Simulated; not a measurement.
# GaN monolayer: modes against uniaxial strain along a, the zigzag direction, with the width clamped

Wanted: the shifts of the zone-centre modes of GaN monolayer with strain.

Program: an electronic-structure code. Level of theory: DFT PBE, scalar-relativistic, plane waves, PAW; PAW set soft_1. Results are calculated unless marked as measured.

Most raw output is cut from this account.

## Step 1: Set-up

The cell holds 2 atoms: 1 Ga and 1 N. Its edges and angles: a = 3.250 Å, b = 3.250 Å, c = 23.800 Å, α = 90.0°, β = 90.0°, γ = 120.0°. Vacuum lies along c. The height across the vacuum is the one that the program set for its solve, not the one typed.

Structure file:

```cif
data_structure
_symmetry_space_group_name_H-M 'P 1'
_symmetry_Int_Tables_number 1
_cell_length_a 3.2500
_cell_length_b 3.2500
_cell_length_c 23.8000
_cell_angle_alpha 90.000
_cell_angle_beta 90.000
_cell_angle_gamma 120.000
_cell_volume 217.71
loop_
_atom_site_label
_atom_site_type_symbol
_atom_site_fract_x
_atom_site_fract_y
_atom_site_fract_z
_atom_site_occupancy
Ga1 Ga 0.33333 0.66667 0.42017 1
N2 N 0.66667 0.33333 0.42017 1
```

## Step 2: Relaxation

The cell and atoms are relaxed, since residual forces and stress would shift the frequencies. The program lengthens the typed cell of 20.0 Å along the normal to 23.8 Å, as its cut-off of the electrostatics needs, and moves no atom.

The input, input.yaml:

```yaml
crystal:
  lattice:
    - [3.25, 0.0, 0.0]
    - [-1.625, 2.81458, 0.0]
    - [0.0, 0.0, 20.0]
  atoms:
    - { symbol: Ga, position: [0.333333, 0.666667, 0.5] }
    - { symbol: "N", position: [0.666667, 0.333333, 0.5] }
  periodic: [true, true, false]
kpoints:
  mp_grid: { grid: [9, 9, 1] }
hamiltonian:
  xc: pbe
  pseudopotentials: { kind: paw, paw: { folder: soft_1 } }
scf:
  occupations: { method: gaussian, width: 0.02 }
output:
  forces: true
  stress: true
  eigenvalues: true
  write_density: true
  write_potential: true
  elf: true
  volumetric_format: npy
relax:
  adjacent_minimum: "off"
  f_tol: 0.005
  max_steps: 80
  cell: { stress_2d_tol: 0.02 }
```

On the command line:

```bash
$ dft run input.yaml --threads 4 --pin off --max-ram 16384MiB --backend cpu --events-out ev --progress --plain --runs-dir out
```

Wall time 3 s (4 threads of AMD EPYC 9R45, shared host); peak memory 0.53 GiB; 9.8 s of CPU time.

The steps of the relaxation:

```
step  energy less that of the first step (eV)  largest force component (eV/Å)  volume (Å³)
   1                                   0.0000                          0.0000       217.71
   2                                  -0.0113                          0.0000       215.18
   3                                  -0.0154                          0.0000       212.55
   4                                  -0.0154                          0.0000       212.70
  5*                                  -0.0146                          0.0000       212.70
```

Relaxation steps marked * repeat the geometry before them on a plane-wave basis chosen anew for their cell, so energy and pressure can jump there.

Forces are held to the 12 operations that the run works with; a distortion that breaks them can't arise in this run.

| cell as run | before | after | change |
| --- | --- | --- | --- |
| a (Å) | 3.250 | 3.212 | -1.2 % |
| b (Å) | 3.250 | 3.212 | -1.2 % |

The relaxed structure:

```cif
data_structure
_symmetry_space_group_name_H-M 'P 1'
_symmetry_Int_Tables_number 1
_cell_length_a 3.2124
_cell_length_b 3.2124
_cell_length_c 23.8000
_cell_angle_alpha 90.000
_cell_angle_beta 90.000
_cell_angle_gamma 120.000
_cell_volume 212.70
loop_
_atom_site_label
_atom_site_type_symbol
_atom_site_fract_x
_atom_site_fract_y
_atom_site_fract_z
_atom_site_occupancy
Ga1 Ga 0.33333 0.66667 0.42017 1
N2 N 0.66667 0.33333 0.42017 1
```

This step gave:

```yaml
gap_on_the_k_mesh: 2.154 eV
area_per_atom: 4.468 Å²
```

Electrostatic potential energy in the ab plane at fractional z = 0.420, with atoms of Ga and N within 0.2 Å of it. With pseudopotentials it is smooth inside the atoms' cores, unlike the true potential.

Values in eV, 14 rows by 14 columns, each cell a mean:
```
 -2  -3  -5  -9 -13 -13 -10 -11 -14 -13  -8  -5  -3  -2
 -3  -5 -10 -13  -7   5   8   2  -9 -15  -9  -5  -3  -2
 -5  -9 -13  -3  16  30  28  13  -5 -14  -8  -4  -3  -3
 -7 -13  -6  16  35  40  35  15  -7 -13  -7  -4  -3  -4
-11 -11   6  32  40  40  30   5 -12 -11  -6  -5  -5  -6
-14  -8  12  32  37  31  10  -9 -14 -12 -17 -19 -15 -10
-15  -9   6  18  18   5  -8 -14 -18 -30 -38 -37 -28 -16
-14 -13  -6  -2  -5 -11 -14 -19 -34 -50 -53 -48 -33 -17
-12 -14 -14 -14 -13 -12 -14 -30 -50 -56 -57 -49 -29 -12
 -7  -9 -10  -9  -7  -7 -19 -40 -55 -56 -53 -38 -17  -7
 -4  -5  -5  -4  -4  -7 -22 -40 -51 -51 -38 -20  -7  -4
 -3  -3  -3  -3  -3  -7 -18 -31 -36 -31 -18  -7  -3  -3
 -2  -2  -2  -3  -4  -7 -12 -18 -19 -13  -7  -4  -3  -2
 -2  -2  -3  -4  -6 -11 -14 -15 -14 -10  -6  -4  -3  -2
```
Columns run along a (3.2 Å; values clipped at the 3rd and 97th percentile), rows up along b (3.2 Å). Atoms in or near the plane, at fractional coordinates: Ga at (0.33, 0.67), N at (0.67, 0.33).

ELF in the ab plane at fractional z = 0.420, with atoms of Ga and N within 0.2 Å of it. It is the smooth field of the valence electrons, not physical close to the nuclei.

Ten even steps from '_' (0.00) to '@' (0.83):
```
____..::::--------------::::..____
__....::::::......::::::::....____
..::::::::..______..::::::........
--::::::..________..::::::--------
==--::..____..____..::--==++**++++
==--..____..::____..--==####%%####
++--..__________..--++%%@@@@@@@@%%
++--..________..--**@@@@@@%%@@@@@@
**--::........--**@@@@%%****%%@@@@
++--::::::::--++@@@@%%==::==%%@@@@
++--::::::--==%%@@%%==____==%%@@%%
==::::::::==##@@@@**::__::**@@@@##
--::....--++##@@%%**====**%%@@%%++
........--**%%@@@@%%%%%%@@@@%%++--
______..--++##@@@@@@@@@@@@%%++--..
______..--++##%%@@@@@@%%##++--..__
______..--====++++**++++==--..____
```
Columns run along a (3.2 Å), rows up along b (3.2 Å). Atoms in or near the plane, at fractional coordinates: Ga at (0.33, 0.67), N at (0.67, 0.33).

Valence density in the ab plane at fractional z = 0.420, with atoms of Ga and N within 0.2 Å of it. It is the smooth field of the valence electrons, not physical close to the nuclei.

Ten steps, logarithmic in the rise over the least value, from '0' (0 e/Å³) to '9' (45 e/Å³):
```
00000112221100000
00001223322100000
00012356532100000
00124688642100000
11236999632111001
11258998521111111
12368986321222222
22356653222233322
22234322223444432
11222211234444432
11111112244444422
10000112344444321
00000112344443211
00000012344432100
00000012233221000
00000112222211000
00000111221110000
```
Columns run along a (3.2 Å), rows up along b (3.2 Å). Atoms in or near the plane, at fractional coordinates: Ga at (0.33, 0.67), N at (0.67, 0.33).

## Step 3: Tight relaxation

Phonons need small forces and stress, so the relaxation is finished with tight tolerances on 9×9×1 k points.

The input, input.yaml:

```yaml
crystal:
  lattice:
    - [3.2123894778, 0.0, 0.0]
    - [-1.6061947389, 2.7820108947, 0.0]
    - [0.0, 0.0, 23.8]
  atoms:
    - { symbol: Ga, position: [0.3333333333, 0.6666666667, 0.4201680672] }
    - { symbol: "N", position: [0.6666666667, 0.3333333333, 0.4201680672] }
  periodic: [true, true, false]
kpoints:
  mp_grid: { grid: [9, 9, 1] }
hamiltonian:
  xc: pbe
  pseudopotentials: { kind: paw, paw: { folder: soft_1 } }
scf:
  occupations: { method: fixed }
output:
  forces: true
  stress: true
  eigenvalues: true
relax:
  adjacent_minimum: "off"
  f_tol: 0.001
  max_steps: 60
  cell: { stress_2d_tol: 0.002 }
```

It took 2.5 s on 4 threads; peak memory 0.53 GiB.

Little changed from the start: no atom moved by 0.005 Å and no cell edge by 0.1 %.

This step gave:

```
gap on the k-mesh : 2.156 eV
```

The forces vanish by symmetry, within the tolerances set.

## Step 4: Zone-centre response at rest

Phonons follow from the second derivative of the energy, found here by linear response.

The modes at rest are the reference of the series.

input.yaml, the sections that differ from step 3:

```yaml
crystal:
  lattice:
    - [3.2121250345, 0.0, 0.0]
    - [-1.6060625173, 2.78178188, 0.0]
    - [0.0, 0.0, 23.8]
  atoms:
    - { symbol: Ga, position: [0.3333333333, 0.6666666667, 0.4201680672] }
    - { symbol: "N", position: [0.6666666667, 0.3333333333, 0.4201680672] }
  periodic: [true, true, false]
output:
  eigenvalues: true
phonons:
  method: dfpt
# kpoints, hamiltonian, scf: as in step 3
# relax: removed
```

Elapsed: 5.6 s, on 4 threads; peak memory 0.73 GiB; 19 s of CPU time.

This step gave:

| Quantity | Value |
| --- | --- |
| sum-rule residual before enforcement | 4.87e-4 eV/Å² |
| point group | -6m2 |
| highest optical mode at the zone centre (no LO-TO term) | 701.7 cm⁻¹ |
| lowest optical zone-centre mode | 284.1 cm⁻¹ |

Without the LO-TO term. Patterns of degenerate modes are one choice out of their space. Modes at Γ, with each element's share of the kinetic energy:

| mode | frequency (cm⁻¹) | symmetry | Ga % | N % |
| --- | --- | --- | --- | --- |
| 1 | 0.0 | acoustic | 83 | 17 |
| 2 | 0.0 | acoustic | 83 | 17 |
| 3 | 0.0 | acoustic | 83 | 17 |
| 4 | 284.1 | A2'' | 17 | 83 |
| 5 | 701.7 | E' | 17 | 83 |
| 6 | 701.7 | E' | 17 | 83 |

Displacements in mode 4 (284.1 cm⁻¹), the largest set to 1:
```
Ga1  0.00  0.00 -0.20
N2   0.00  0.00  1.00
```

Displacements in mode 6 (701.7 cm⁻¹), the largest set to 1:
```
Ga1  0.00 -0.20  0.00
N2   0.00  1.00  0.00
```

Before it was imposed, the acoustic sum rule was missed by 4.9e-4 eV/Å². Small misses are needed for a sound result but don't prove that mesh and cutoff are converged. The lowest optical mode is real, 284 cm⁻¹.

## Step 5: Relaxation of a member: uniaxial strain of +5 % along a, the zigzag direction, with the width clamped

The cell takes a uniaxial strain of +5 % along a, the zigzag direction, with the width clamped. The cell is held, and the atoms relax in it.

input.yaml, the sections that differ from step 4:

```yaml
crystal:
  lattice:
    - [3.3727312861, 0.0, 0.0]
    - [-1.6863656431, 2.78178188, 0.0]
    - [0.0, 0.0, 23.8]
  atoms:
    - { symbol: Ga, position: [0.3309093422, 0.6618186844, 0.4201680672] }
    - { symbol: "N", position: [0.6690906578, 0.3381813156, 0.4201680672] }
  periodic: [true, true, false]
output:
  forces: true
  stress: true
  eigenvalues: true
relax:
  adjacent_minimum: "off"
  f_tol: 0.001
  max_steps: 60
# kpoints, hamiltonian, scf: as in step 4
# phonons: removed
```

Run time: 4 s. Hardware: 4 threads; peak memory 0.55 GiB; 14 s of CPU time.

No atom moved by 0.005 Å in the relaxation.

Numbers from this step:

| Item | Value |
| --- | --- |
| gap on the k-mesh | 1.657 eV |
| area per atom | 4.691 Å² |

The largest force component left is 0.031 meV/Å.

## Step 6: Modes of this member: uniaxial strain of +5 % along a, the zigzag direction, with the width clamped

The zone-centre modes follow for uniaxial strain of +5 % along a, the zigzag direction, with the width clamped.

input.yaml, the sections that differ from step 5:

```yaml
crystal:
  lattice:
    - [3.3727312861, 0.0, 0.0]
    - [-1.6863656431, 2.78178188, 0.0]
    - [0.0, 0.0, 23.8]
  atoms:
    - { symbol: Ga, position: [0.3304064518, 0.6608129037, 0.4201680672] }
    - { symbol: "N", position: [0.6695935482, 0.3391870963, 0.4201680672] }
  periodic: [true, true, false]
output:
  eigenvalues: true
phonons:
  method: dfpt
# kpoints, hamiltonian, scf: as in step 5
# relax: removed
```

Elapsed: 6.7 s, on 4 threads; peak memory 0.76 GiB.

Numbers from this step:

- sum-rule residual before enforcement: 7.98e-5 eV/Å²
- point group: mm2
- highest optical mode at the zone centre (no LO-TO term): 626.4 cm⁻¹
- lowest optical zone-centre mode: 294.3 cm⁻¹

Without the LO-TO term. Patterns of degenerate modes are one choice out of their space. Modes at Γ, with each element's share of the kinetic energy:

```csv
mode,frequency (cm⁻¹),symmetry,Ga %,N %
1,0.0,acoustic,83,17
2,0.0,acoustic,83,17
3,0.0,acoustic,83,17
4,294.3,B1,17,83
5,609.3,B2,17,83
6,626.4,A1,17,83
```

Displacements in mode 4 (294.3 cm⁻¹), the largest set to 1:
```
Ga1  0.00  0.00 -0.20
N2   0.00  0.00  1.00
```

Displacements in mode 6 (626.4 cm⁻¹), the largest set to 1:
```
Ga1  0.00 -0.20  0.00
N2   0.00  1.00  0.00
```

The lowest optical mode is real, 294 cm⁻¹, and the highest lies at 626.4 cm⁻¹.

Between step 4 and this run (strain 5 %) the value for the highest optical mode at the zone centre (no LO-TO term) moves from 702 cm⁻¹ to 626 cm⁻¹ (-11 %).

## Step 7: Relaxation of a member: uniaxial strain of -3 % along a, the zigzag direction, with the width clamped

The cell takes a uniaxial strain of -3 % along a, the zigzag direction, with the width clamped. The cell is held, and the atoms relax in it.

input.yaml, the sections that differ from step 6:

```yaml
crystal:
  lattice:
    - [3.1157612836, 0.0, 0.0]
    - [-1.5578806418, 2.78178188, 0.0]
    - [0.0, 0.0, 23.8]
  atoms:
    - { symbol: Ga, position: [0.3347630371, 0.6695260742, 0.4201680672] }
    - { symbol: "N", position: [0.6652369629, 0.3304739258, 0.4201680672] }
  periodic: [true, true, false]
output:
  forces: true
  stress: true
  eigenvalues: true
relax:
  adjacent_minimum: "off"
  f_tol: 0.001
  max_steps: 60
# kpoints, hamiltonian, scf: as in step 6
# phonons: removed
```

Run time: 3.9 s. Hardware: 4 threads; peak memory 0.55 GiB; 14 s of CPU time.

Step by step:

| step | energy less that of the first step (eV) | largest force component (eV/Å) |
| --- | --- | --- |
| 1 | 0.0000 | 0.2056 |
| 2 | -0.0005 | 0.1341 |
| 3 | -0.0009 | 0.0036 |
| 4 | -0.0009 | 0.0030 |
| 5 | -0.0009 | 0.0000 |

Forces are held to the 4 operations that the run works with; a distortion that breaks them can't arise in this run.

This step gave:

* gap on the k-mesh: 2.402 eV
* area per atom: 4.334 Å²

The largest force component left is 0.026 meV/Å.

## Step 8: Zone-centre modes of the member: uniaxial strain of -3 % along a, the zigzag direction, with the width clamped

The zone-centre modes follow for uniaxial strain of -3 % along a, the zigzag direction, with the width clamped.

input.yaml, the sections that differ from step 7:

```yaml
crystal:
  lattice:
    - [3.1157612836, 0.0, 0.0]
    - [-1.5578806418, 2.78178188, 0.0]
    - [0.0, 0.0, 23.8]
  atoms:
    - { symbol: Ga, position: [0.3355206297, 0.6710412595, 0.4201680672] }
    - { symbol: "N", position: [0.6644793703, 0.3289587405, 0.4201680672] }
  periodic: [true, true, false]
output:
  eigenvalues: true
phonons:
  method: dfpt
# kpoints, hamiltonian, scf: as in step 7
# relax: removed
```

The job ended after 6 s (4 threads; peak memory 0.73 GiB).

Numbers from this step:

* sum-rule residual before enforcement: 7.09e-5 eV/Å²
* highest optical mode at the zone centre (no LO-TO term): 760.0 cm⁻¹
* lowest optical zone-centre mode: 270.4 cm⁻¹

Without the LO-TO term. Patterns of degenerate modes are one choice out of their space. Modes at Γ, with each element's share of the kinetic energy:

```csv
mode,frequency (cm⁻¹),symmetry,Ga %,N %
1,0.0,acoustic,83,17
2,0.0,acoustic,83,17
3,0.0,acoustic,83,17
4,270.4,B1,17,83
5,747.7,B2,17,83
6,760.0,A1,17,83
```

The lowest optical mode is real, 270 cm⁻¹, and the highest lies at 760.0 cm⁻¹.

Between step 4 and this run (strain -3 %) the value for the highest optical mode at the zone centre (no LO-TO term) moves from 702 cm⁻¹ to 760 cm⁻¹ (+8 %).

## Step 9: The series together

The members are set side by side, also those not shown above.

Energies are extrapolated to zero smearing, and E0 is that at rest; the cell is clamped and the atoms are relaxed. State of the crystal along the series:

```csv
strain (%),E - E0 (meV/atom),gap on mesh (eV)
-3,17.81,2.402
-2,7.803,2.325
-1,1.934,2.243
0,0,2.155
1,1.874,2.064
2,7.353,1.968
3,16.27,1.868
4,28.46,1.764
5,43.72,1.657
```

Optical modes are counted from below at rest and tracked from member to member by their patterns, and modes that stay within 0.3 cm⁻¹ of each other stand once; labels, where given, are those at rest, then, where named, those of the strained cell; the cell is clamped and the atoms are relaxed. Optical modes along the series:

| strain (%) | optical mode 1 A2'' (cm⁻¹) | optical mode 2 E' to A1 single part (cm⁻¹) | optical mode 3 E' single part (cm⁻¹) |
| --- | --- | --- | --- |
| -3 | 270.4 | 760 | 747.7 |
| -2 | 275.7 | 739.5 | 733.2 |
| -1 | 280.2 | 720.1 | 717.9 |
| 0 | 284.1 | 701.7 | 701.7 |
| 1 | 287.3 | 684.4 | 684.6 |
| 2 | 289.9 | 668.2 | 666.9 |
| 3 | 291.9 | 653.2 | 648.4 |
| 4 | 293.4 | 639.2 | 629.2 |
| 5 | 294.3 | 626.4 | 609.3 |

Value and slope at zero strain of a cubic (a lower polynomial where under five rows exist) through the rows within 2 % of rest. Slopes at rest:

```
                               mode  frequency (cm⁻¹)  shift per percent of strain (cm⁻¹)
                optical mode 1 A2''             284.1                                3.52
optical mode 2 E' to A1 single part             701.7                              -17.83
      optical mode 3 E' single part             701.7                              -16.61
```

## Step 10: Outcome

```json
{"members": "9", "highest optical mode at the zone centre (no LO-TO term), at rest": "701.7 cm⁻¹", "optical mode 1 A2'', shift per percent": "3.52 cm⁻¹", "optical mode 2 E' to A1 single part, shift per percent": "-17.83 cm⁻¹", "optical mode 3 E' single part, shift per percent": "-16.61 cm⁻¹"}
```

**Reading.** The strain lowers the symmetry: the level at 701.7 cm⁻¹ splits, into 626.4 and 609.3 cm⁻¹ at +5 %. The fastest shift in the table of slopes is -17.8 cm⁻¹ for each percent (optical mode 2 E' to A1 single part). The width is clamped, so the contraction across the strain that a free sheet shows is left out. These are harmonic frequencies at zero temperature: anharmonic shifts, linewidths and thermal expansion are left out. The starting cell was built on a prototype and not taken from a measurement. Only the zone centre was solved, so an instability at another wavevector cannot show here. In a sheet the LO-TO splitting vanishes at the zone centre, so no such term is missing here.

[Logs are printed without paths, hosts, clocks, repeated set-up lines and the standing remarks that a program may print on its own settings, such as how far it seeks lower states.]

[Hosts, paths, dates, database ids (printed as entryN), source tags and the programs' standing remarks are cut or masked in the printed files.]
